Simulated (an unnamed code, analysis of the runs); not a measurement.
# A homologous series of junctions, from (SiH2)2 chain with amine ends, between Au (111) faces with adatoms, part 5 of 5

Aim: the decay constant of the conductance with molecular length.

unnamed code; DFT PBE, plane waves, PAW; relaxation of a junction, electrodes held but for their tips (the session's first sound run).

So far, conductance of the junction (G₀): step 3 (transmission between the leads, 86 atoms, molecule …) 0.0369; step 6 (89 atoms, molecule oligosilane 3, amine ends, units 3) 0.0153; step 9 (92 atoms, molecule oligosilane 4, amine ends, units 4) 0.00356.

**11. Relaxation of the scattering region, 98 atoms, molecule oligosilane 6, amine ends, units 6**

This step: DFT PBE, plane waves, PAW; relaxation of a junction, electrodes held but for their tips (unnamed code).

System of this step: (SiH2)6 chain with amine ends, between Au (111) faces with adatoms. The cell holds 98 atoms: 74 Au, 2 N, 6 Si and 16 H. Cell: a = 8.825 Å, b = 8.825 Å, c = 35.000 Å, α = 90.0°, β = 90.0°, γ = 60.0°. Electrodes: Au (111) 3x3 face with an adatom; the apex atoms were set 13.720 Å apart; the free molecule is N[SiH2][SiH2][SiH2][SiH2][SiH2][SiH2]N. Regions: lower lead, 37 atoms (37 Au); bridge, 24 atoms (2 N, 6 Si and 16 H); upper lead, 37 atoms (37 Au). The structure is stacked along c, and the current runs across the ab planes.

The bridge and the electrodes' tips relax, while 72 atoms stay at the lead's spacing, so that the ends still repeat as a lead.

File input.yaml:

```yaml
crystal:
  lattice:
    - [8.8246926292, 0.0, 0.0]
    - [4.4123463146, 7.6424079975, 0.0]
    - [0.0, 0.0, 35.000201391]
  atoms:
    - { symbol: Au, position: [0.722222222, 0.722222222, 0.0] }
    - { symbol: Au, position: [0.722222222, 0.055555556, 0.0] }
    - { symbol: Au, position: [0.722222222, 0.388888889, 0.0] }
    - { symbol: Au, position: [0.055555556, 0.722222222, 0.0] }
    - { symbol: Au, position: [0.055555556, 0.055555556, 0.0] }
    - { symbol: Au, position: [0.055555556, 0.388888889, 0.0] }
    - { symbol: Au, position: [0.388888889, 0.722222222, 0.0] }
    - { symbol: Au, position: [0.388888889, 0.055555556, 0.0] }
    - { symbol: Au, position: [0.388888889, 0.388888889, 0.0] }
    - { symbol: Au, position: [0.833333333, 0.833333333, 0.068621809] }
    - { symbol: Au, position: [0.833333333, 0.166666667, 0.068621809] }
    - { symbol: Au, position: [0.833333333, 0.5, 0.068621809] }
    - { symbol: Au, position: [0.166666667, 0.833333333, 0.068621809] }
    - { symbol: Au, position: [0.166666667, 0.166666667, 0.068621809] }
    - { symbol: Au, position: [0.166666667, 0.5, 0.068621809] }
    - { symbol: Au, position: [0.5, 0.833333333, 0.068621809] }
    - { symbol: Au, position: [0.5, 0.166666667, 0.068621809] }
    - { symbol: Au, position: [0.5, 0.5, 0.068621809] }
    - { symbol: Au, position: [0.944444444, 0.944444444, 0.137243617] }
    - { symbol: Au, position: [0.944444444, 0.277777778, 0.137243617] }
    - { symbol: Au, position: [0.944444444, 0.611111111, 0.137243617] }
    - { symbol: Au, position: [0.277777778, 0.944444444, 0.137243617] }
    - { symbol: Au, position: [0.277777778, 0.277777778, 0.137243617] }
    - { symbol: Au, position: [0.277777778, 0.611111111, 0.137243617] }
    - { symbol: Au, position: [0.611111111, 0.944444444, 0.137243617] }
    - { symbol: Au, position: [0.611111111, 0.277777778, 0.137243617] }
    - { symbol: Au, position: [0.611111111, 0.611111111, 0.137243617] }
    - { symbol: Au, position: [0.055555556, 0.055555556, 0.205865426] }
    - { symbol: Au, position: [0.055555556, 0.388888889, 0.205865426] }
    - { symbol: Au, position: [0.055555556, 0.722222222, 0.205865426] }
[... 7 lines left out ...]
    - { symbol: "N", position: [0.350553915, 0.461105132, 0.315718323] }
    - { symbol: Si, position: [0.40810872, 0.518564326, 0.35728834] }
    - { symbol: Si, position: [0.267554701, 0.489491458, 0.41003602] }
    - { symbol: Si, position: [0.351843651, 0.587388927, 0.461861046] }
    - { symbol: Si, position: [0.648154305, 0.412615362, 0.469516991] }
    - { symbol: Si, position: [0.732443175, 0.510512166, 0.521342131] }
    - { symbol: Si, position: [0.591890184, 0.481437372, 0.57408978] }
    - { symbol: "N", position: [0.649445001, 0.538896273, 0.615659836] }
    - { symbol: H, position: [0.219524057, 0.535440253, 0.311105813] }
    - { symbol: H, position: [0.378429483, 0.334509039, 0.316617394] }
    - { symbol: H, position: [0.364004442, 0.70286494, 0.352963551] }
    - { symbol: H, position: [0.599347858, 0.403464186, 0.361224694] }
    - { symbol: H, position: [0.314754365, 0.303183212, 0.415060351] }
    - { symbol: H, position: [0.074273299, 0.594152237, 0.40452245] }
    - { symbol: H, position: [0.306329086, 0.772769782, 0.456608349] }
    - { symbol: H, position: [0.261615716, 0.577777989, 0.496917598] }
    - { symbol: H, position: [0.738382221, 0.422226743, 0.434460477] }
    - { symbol: H, position: [0.69366882, 0.227234463, 0.474769549] }
    - { symbol: H, position: [0.925724717, 0.405852051, 0.526855582] }
    - { symbol: H, position: [0.685242546, 0.696820824, 0.516318052] }
    - { symbol: H, position: [0.400650963, 0.596537046, 0.570153521] }
    - { symbol: H, position: [0.635995075, 0.297136509, 0.578414427] }
    - { symbol: H, position: [0.780475001, 0.464561537, 0.620272245] }
    - { symbol: H, position: [0.621569048, 0.665492479, 0.614760807] }
[... 29 lines left out ...]
    - { symbol: Au, position: [0.611111111, 0.944444444, 0.931378191] }
    - { symbol: Au, position: [0.611111111, 0.277777778, 0.931378191] }
    - { symbol: Au, position: [0.944444444, 0.611111111, 0.931378191] }
    - { symbol: Au, position: [0.944444444, 0.944444444, 0.931378191] }
    - { symbol: Au, position: [0.944444444, 0.277777778, 0.931378191] }
    - { symbol: Au, position: [0.277777778, 0.611111111, 0.931378191] }
    - { symbol: Au, position: [0.277777778, 0.944444444, 0.931378191] }
    - { symbol: Au, position: [0.277777778, 0.277777778, 0.931378191] }
kpoints:
  mp_grid: { grid: [2, 2, 1] }
scf:
  occupations: { method: fermi_dirac, width: 0.1 }
hamiltonian:
  xc: pbe
relax:
  constraints:
    - { sites: [0, 1, 2, 3, 4, 5, 6, 7, 8, 9, 10, 11, 12, 13, 14, 15, 16, 17, 18, 19, 20, 21, 22, 23, 24, 25, 26, 27, 28, 29, 30, 31, 32, 33, 34, 35, 62, 63, 64, 65, 66, 67, 68, 69, 70, 71, 72, 73, 74, 75, 76, 77, 78, 79, 80, 81, 82, 83, 84, 85, 86, 87, 88, 89, 90, 91, 92, 93, 94, 95, 96, 97] }
  f_tol: 0.05
  max_steps: 35
```

The run is started by

```bash
dft run input.yaml --threads 16 --pin off --max-ram 61440MiB --backend cuda --events-out ev --progress --plain --runs-dir out
```

Numbers of over 12 decimals in the logs are rounded to 6 here.

The program printed:

```text
[...]
SCF 1 converged in 7 iterations: F = -977879.526093 eV  dr2 = 1.29e-5
[...]
relax step   2: F+E_penalty+E_count = -977879.87260643 eV  Δ(F+E_penalty+E_count) = -3.465e-1 eV  max|allowed force component| = 8.957e-1 eV/Å  Δτ_max = 0.1926 Å  (6 SCF iters, dr2 threshold 1.00e-4 eV, accepted)
[...]
relax step   5: F+E_penalty+E_count = -977880.06355188 eV  Δ(F+E_penalty+E_count) = -1.360e-2 eV  max|allowed force component| = 4.236e-2 eV/Å  Δτ_max = 0.0801 Å  (7 SCF iters, accepted)
[...]
- { symbol: Au, position: [0.277777778, 0.611111, 0.725513] }
    - { symbol: Au, position: [0.277778, 0.944444, 0.725513] }
    - { symbol: Au, position: [0.611111, 0.277778, 0.725513] }
    - { symbol: Au, position: [0.611111111, 0.611111, 0.725513] }
    - { symbol: Au, position: [0.611111, 0.944444, 0.725513] }
    - { symbol: Au, position: [0.944444444, 0.277778, 0.725513] }
[...]
- { symbol: Au, position: [0.944444444, 0.277778, 0.931378] }
    - { symbol: Au, position: [0.277777778, 0.611111, 0.931378] }
    - { symbol: Au, position: [0.277778, 0.944444, 0.931378] }
    - { symbol: Au, position: [0.277778, 0.277778, 0.931378] }
```

Run time: 27 s. Hardware: 1 × NVIDIA GB200 with 16 threads of Arm Neoverse V2, shared host; peak memory 2.1 GiB.

Relaxation path:

| step | energy less that of the first step (eV) | largest force component (eV/Å) |
| --- | --- | --- |
| 1 | 0.0000 | 1.5427 |
| 2 | -0.3465 | 0.8957 |
| 3 | -0.4968 | 0.2860 |
| 4 | -0.5239 | 0.1388 |
| 5 | -0.5375 | 0.0424 |
| 6 | -0.5478 | 0.0859 |
| 7 | -0.5494 | 0.2282 |
| 8 | -0.5554 | 0.1710 |
| 9 | -0.5676 | 0.0413 |
| 10 | -0.5676 | 0.0411 |
| 11 | -0.5721 | 0.0667 |
| 12 | -0.5745 | 0.2096 |
| 13 | -0.5773 | 0.1363 |
| 14 | -0.5809 | 0.0189 |
| 15 | -0.5809 | 0.0186 |
| 16 | -0.5833 | 0.0319 |

The atoms that moved most (Å):

| atom | dx | dy | dz | length |
| --- | --- | --- | --- | --- |
| H60 | -0.385 | -0.855 | 0.217 | 0.962 |
| H46 | 0.385 | 0.855 | -0.217 | 0.962 |
| H61 | 0.287 | -0.765 | 0.219 | 0.846 |
| H47 | -0.287 | 0.765 | -0.219 | 0.846 |
| H52 | -0.221 | -0.047 | 0.605 | 0.646 |
| H55 | 0.221 | 0.047 | -0.605 | 0.646 |
| H56 | 0.018 | -0.619 | -0.146 | 0.636 |
| H51 | -0.018 | 0.619 | 0.146 | 0.636 |

The largest force component on a free atom ends at 0.032 eV/Å, under the limit of 0.05. The apex atoms end 13.90 Å apart, and their nearest bridge atoms lie at 2.29 Å (Au–N) and 2.29 Å (Au–N).

**12. The open system, 98 atoms, molecule oligosilane 6, amine ends, units 6**

This step: DFT PBE, plane waves, PAW; transmission of a junction between electrodes (unnamed code).

The transmission is computed for this geometry in the same way.

File input.yaml:

```yaml
crystal:
  lattice:
    - [8.8246926292, 0.0, 0.0]
    - [4.4123463146, 7.6424079975, 0.0]
    - [0.0, 0.0, 35.000201391]
  atoms:
    - { symbol: Au, position: [0.722222222, 0.722222222, -9.7e-09] }
    - { symbol: Au, position: [0.722222222, 0.055555556, -9.7e-09] }
    - { symbol: Au, position: [0.722222222, 0.388888889, -9.7e-09] }
    - { symbol: Au, position: [0.055555556, 0.722222222, -9.7e-09] }
    - { symbol: Au, position: [0.055555556, 0.055555556, -9.7e-09] }
    - { symbol: Au, position: [0.055555556, 0.388888889, -9.7e-09] }
    - { symbol: Au, position: [0.388888889, 0.722222222, -9.7e-09] }
    - { symbol: Au, position: [0.388888889, 0.055555556, -9.7e-09] }
    - { symbol: Au, position: [0.388888889, 0.388888889, -9.7e-09] }
    - { symbol: Au, position: [0.833333333, 0.833333333, 0.0686217988] }
    - { symbol: Au, position: [0.833333333, 0.166666667, 0.0686217988] }
    - { symbol: Au, position: [0.833333333, 0.5, 0.0686217988] }
    - { symbol: Au, position: [0.166666667, 0.833333333, 0.0686217988] }
    - { symbol: Au, position: [0.166666667, 0.166666667, 0.0686217988] }
    - { symbol: Au, position: [0.166666667, 0.5, 0.0686217988] }
    - { symbol: Au, position: [0.5, 0.833333333, 0.0686217988] }
    - { symbol: Au, position: [0.5, 0.166666667, 0.0686217988] }
    - { symbol: Au, position: [0.5, 0.5, 0.0686217988] }
    - { symbol: Au, position: [0.944444444, 0.944444444, 0.1372436073] }
    - { symbol: Au, position: [0.944444444, 0.277777778, 0.1372436073] }
    - { symbol: Au, position: [0.944444444, 0.611111111, 0.1372436073] }
    - { symbol: Au, position: [0.277777778, 0.944444444, 0.1372436073] }
    - { symbol: Au, position: [0.277777778, 0.277777778, 0.1372436073] }
    - { symbol: Au, position: [0.277777778, 0.611111111, 0.1372436073] }
    - { symbol: Au, position: [0.611111111, 0.944444444, 0.1372436073] }
    - { symbol: Au, position: [0.611111111, 0.277777778, 0.1372436073] }
    - { symbol: Au, position: [0.611111111, 0.611111111, 0.1372436073] }
    - { symbol: Au, position: [0.055555556, 0.055555556, 0.2058654158] }
    - { symbol: Au, position: [0.055555556, 0.388888889, 0.2058654158] }
    - { symbol: Au, position: [0.055555556, 0.722222222, 0.2058654158] }
[... 7 lines left out ...]
    - { symbol: "N", position: [0.3166477514, 0.5374973943, 0.3144773694] }
    - { symbol: Si, position: [0.3889410585, 0.5530606766, 0.361077072] }
    - { symbol: Si, position: [0.2217430876, 0.5401648618, 0.4119845601] }
    - { symbol: Si, position: [0.346338556, 0.5761714943, 0.4681310249] }
    - { symbol: Si, position: [0.653661444, 0.4238285057, 0.4632471468] }
    - { symbol: Si, position: [0.7782569124, 0.4598351382, 0.5193936116] }
    - { symbol: Si, position: [0.6110589415, 0.4469393234, 0.5703010997] }
    - { symbol: "N", position: [0.6833522486, 0.4625026057, 0.6169008023] }
    - { symbol: H, position: [0.2072137861, 0.6472760292, 0.3048966631] }
    - { symbol: H, position: [0.2958125097, 0.4345873436, 0.3103518224] }
    - { symbol: H, position: [0.3917354009, 0.7209114992, 0.3617848569] }
    - { symbol: H, position: [0.570877207, 0.4019861383, 0.3649163303] }
    - { symbol: H, position: [0.2377978364, 0.3627255068, 0.412208543] }
    - { symbol: H, position: [0.0316935703, 0.6751798222, 0.4086859407] }
    - { symbol: H, position: [0.2844234562, 0.766559729, 0.4739071923] }
    - { symbol: H, position: [0.2935797308, 0.5121088023, 0.5024820967] }
    - { symbol: H, position: [0.7064202692, 0.4878911977, 0.428896075] }
    - { symbol: H, position: [0.7155765438, 0.233440271, 0.4574709794] }
    - { symbol: H, position: [0.9683064297, 0.3248201778, 0.522692231] }
    - { symbol: H, position: [0.7622021636, 0.6372744932, 0.5191696287] }
    - { symbol: H, position: [0.429122793, 0.5980138617, 0.5664618414] }
    - { symbol: H, position: [0.6082645991, 0.2790885008, 0.5695933148] }
    - { symbol: H, position: [0.7927862139, 0.3527239708, 0.6264815086] }
    - { symbol: H, position: [0.7041874903, 0.5654126564, 0.6210263493] }
[... 29 lines left out ...]
    - { symbol: Au, position: [0.611111111, 0.944444444, 0.9313781813] }
    - { symbol: Au, position: [0.611111111, 0.277777778, 0.9313781813] }
    - { symbol: Au, position: [0.944444444, 0.611111111, 0.9313781813] }
    - { symbol: Au, position: [0.944444444, 0.944444444, 0.9313781813] }
    - { symbol: Au, position: [0.944444444, 0.277777778, 0.9313781813] }
    - { symbol: Au, position: [0.277777778, 0.611111111, 0.9313781813] }
    - { symbol: Au, position: [0.277777778, 0.944444444, 0.9313781813] }
    - { symbol: Au, position: [0.277777778, 0.277777778, 0.9313781813] }
kpoints:
  mp_grid: { grid: [4, 4, 1] }
scf:
  occupations: { method: fermi_dirac, width: 0.1 }
hamiltonian:
  xc: pbe
output:
  transmission: { leads: [[89, 0]], e_range: [-0.7, 0.7], de: 0.035, kmesh: [4, 4] }
  dos: { projected: true, e_range: [-5, 4] }
  write_potential: true
  write_density: true
  volumetric_format: npy
```

The program printed:

```text
[...]
Crystal: 98 atoms, lattice volume = 2360.480 Å³
Basis set: ecut = 420 eV, 46131 PW (Γ)
Bands: 874, of which v1, the nominal top of the filled ones, is band 728 counted from 1 (727 counted from 0)
Symmetry: 2 space group operations
[...]
k-points: 10 of 16
[...]
transmission: 530 of 530 steps passed
[...]
SCF converged after 9 iterations
[...]
--- Transmission ---
  basis      : 595 plane waves across, 53 finite elements along
  points     : 10, standing for a mesh of 4 x 4
  on the GPU : 10 of these points
[...]
filled         : 0.1 meV under the level at which it is neutral
    channels       : 7.687500e0 a spin
[...]
junction   : crystal 0 to crystal 0, -0.50 to 32.10 Å
    transmission   : 2.351818e-4 a spin
[...]
resistance     : 3.6012e1 Ω µm² beyond half of each lead's own
```

It took 3.2 min on 1 × NVIDIA GB200 with 16 threads; peak memory 20 GiB.

Transmission, one spin against energy, zero at the Fermi level:

energy (eV), transmission, one spin and a bar:
```
   -0.700    0.00002 
   -0.665    0.00003 
   -0.630    0.00004 
   -0.595    0.00005 #
   -0.560    0.00007 #
   -0.525    0.00007 ##
   -0.490    0.00007 #
   -0.420    0.00006 #
   -0.385    0.00007 #
   -0.350    0.00007 #
   -0.315    0.00008 ##
   -0.280    0.00009 ##
   -0.245    0.00010 ##
   -0.210    0.00011 ###
   -0.175    0.00013 ###
   -0.140    0.00014 ###
   -0.105    0.00016 ####
   -0.070    0.00018 ####
   -0.035    0.00021 #####
    0.000    0.00024 ######
    0.035    0.00027 #######
    0.070    0.00032 ########
    0.105    0.00037 ##########
    0.140    0.00045 ############
    0.175    0.00059 ################
    0.210    0.00111 ##############################
    0.245    0.00061 ################
    0.280    0.00038 ##########
    0.315    0.00033 ########
    0.350    0.00032 ########
    0.385    0.00035 #########
    0.420    0.00038 ##########
    0.490    0.00047 ############
    0.525    0.00053 ##############
    0.560    0.00060 ################
    0.595    0.00068 ##################
    0.630    0.00078 #####################
    0.665    0.00089 ########################
    0.700    0.00102 ############################
```

The conductance is 2.4e-4 G₀. The conductance is 0.068 times that of the last run that gave one. This chain holds gauche bonds, so it is not the stretched conformer. The lead's Hamiltonian steps by 30.0 meV, which the program calls too much for a lead. The largest term of the program's error estimate is 203 %, from band edges of the leads and from resonances.

**13. Side by side**

Times are for 1 × NVIDIA GB200 with 16 threads of Arm Neoverse V2, shared host. The runs compared:

| no. | molecule | units | transmission at the energy nearest the Fermi level, one spin | step of the lead's Hamiltonian (meV) | conductance of the junction (S/m²) | conductance of the junction (G₀) | added resistance times area (Ω um²) | time | memory (GiB) |
| --- | --- | --- | --- | --- | --- | --- | --- | --- | --- |
| 1 | oligosilane 2, amine ends | 2 | 0.03634 | 27.2 | 4.24e12 | 0.03691 | 0.2347 | 2.9 min | 18 |
| 2 | oligosilane 3, amine ends | 3 | 0.01521 | 25.1 | 1.76e12 | 0.01534 | 0.5664 | 2.9 min | 17 |
| 3 | oligosilane 4, amine ends | 4 | 0.003521 | 27.2 | 4.10e11 | 0.003565 | 2.441 | 3.1 min | 18 |
| 4 | oligosilane 6, amine ends | 6 | 2.35e-4 | 30 | 2.78e10 | 2.42e-4 | 36.01 | 3.2 min | 20 |

The runs together. Transmission against energy, zero at the Fermi level:

| energy (eV) | oligosilane 2, amine ends, 2 | oligosilane 3, amine ends, 3 | oligosilane 4, amine ends, 4 | oligosilane 6, amine ends, 6 |
| --- | --- | --- | --- | --- |
| -0.700 | 0.0168 | 0.0123 | 0.00151 | 1.9e-5 |
| -0.630 | 0.0199 | 0.0142 | 0.00186 | 3.5e-5 |
| -0.560 | 0.0268 | 0.0173 | 0.00237 | 6.6e-5 |
| -0.490 | 0.0312 | 0.0167 | 0.00232 | 7.2e-5 |
| -0.420 | 0.0236 | 0.0134 | 0.00200 | 6.3e-5 |
| -0.350 | 0.0215 | 0.0123 | 0.00202 | 7.1e-5 |
| -0.280 | 0.0230 | 0.0124 | 0.00219 | 8.8e-5 |
| -0.210 | 0.0252 | 0.0127 | 0.00241 | 1.1e-4 |
| -0.140 | 0.0279 | 0.0134 | 0.00270 | 1.4e-4 |
| -0.070 | 0.0314 | 0.0141 | 0.00305 | 1.8e-4 |
| 0.000 | 0.0363 | 0.0152 | 0.00352 | 2.4e-4 |
| 0.070 | 0.0438 | 0.0173 | 0.00426 | 3.2e-4 |
| 0.140 | 0.0569 | 0.0201 | 0.00534 | 4.5e-4 |
| 0.210 | 0.117 | 0.0394 | 0.0114 | 0.00111 |
| 0.280 | 0.0408 | 0.0149 | 0.00384 | 3.8e-4 |
| 0.350 | 0.0336 | 0.0112 | 0.00309 | 3.2e-4 |
| 0.420 | 0.0382 | 0.0109 | 0.00328 | 3.8e-4 |
| 0.490 | 0.0454 | 0.0115 | 0.00371 | 4.7e-4 |
| 0.560 | 0.0555 | 0.0125 | 0.00428 | 6.0e-4 |
| 0.630 | 0.0692 | 0.014 | 0.00504 | 7.8e-4 |
| 0.700 | 0.0882 | 0.0159 | 0.00598 | 0.00102 |

**14. Conductance and thermopower from T(E), 98 atoms**

This step: Landauer integrals over the computed T(E), interpolated linearly between its energies (analysis of the runs above).

The thermopower is -31.3 μV/K. The Lorenz ratio is 1.06, where the Wiedemann-Franz law gives 1. These values rest on a semilocal level alignment and on the mesh across the current. Moving the level by up to 0.1 eV either way gives -43 to -27 μV/K.

**15. Results**

```yaml
conductance_sih2_2_chain_with_amine_ends: 0.0369 G₀ (one error term of 67 %, so a rough value at best)
thermopower_sih2_2_chain_with_amine_ends: -18.8 μV/K (rough, as the conductance is)
conductance_sih2_3_chain_with_amine_ends: 0.0153 G₀ (one error term of 65 %, so a rough value at best)
thermopower_sih2_3_chain_with_amine_ends: -10.8 μV/K (rough, as the conductance is)
conductance_sih2_4_chain_with_amine_ends: 0.00356 G₀ (one error term of 78 %, so a rough value at best)
thermopower_sih2_4_chain_with_amine_ends: -18.2 μV/K (rough, as the conductance is)
conductance_sih2_6_chain_with_amine_ends: 2.4e-4 G₀ (one error term of 203 %, so a rough value at best)
thermopower_sih2_6_chain_with_amine_ends: -31.3 μV/K (rough, as the conductance is)
```

In words: Semilocal functionals put a molecule's frontier levels too near the Fermi level, so conductances off resonance usually come out too high. The mesh of 4 × 4 points across the current is coarse: where the lead's channel count steps, T(E) can show bumps that belong to the mesh. Transport is coherent and elastic here: the atoms are frozen, so scattering by vibrations plays no part. The (SiH2)4 chain with amine ends is not all-trans: 1 backbone bond is gauche, so it is another conformer than a stretched chain, and no decay constant is fitted. The (SiH2)6 chain with amine ends is not all-trans: 2 backbone bonds are gauche, so it is another conformer than a stretched chain, and no decay constant is fitted. The free region is short: held atoms still bear up to 0.5 eV/Å after a relaxation. Spin-orbit coupling is left out, which matters for the bands of heavy atoms. In 4 runs the program finds the step of the lead's Hamiltonian too large, so longer leads may change the transmission. One term of the program's error estimate for a conductance, of a junction or of the perfect wire, reaches 203 % in this session.

[Logs are printed without paths, hosts, clocks, repeated set-up lines and the standing remarks that a program may print on its own settings, such as how far it seeks lower states.]

[Hosts, paths, dates, database ids (printed as entryN), source tags and the programs' standing remarks are cut or masked in the printed files.]
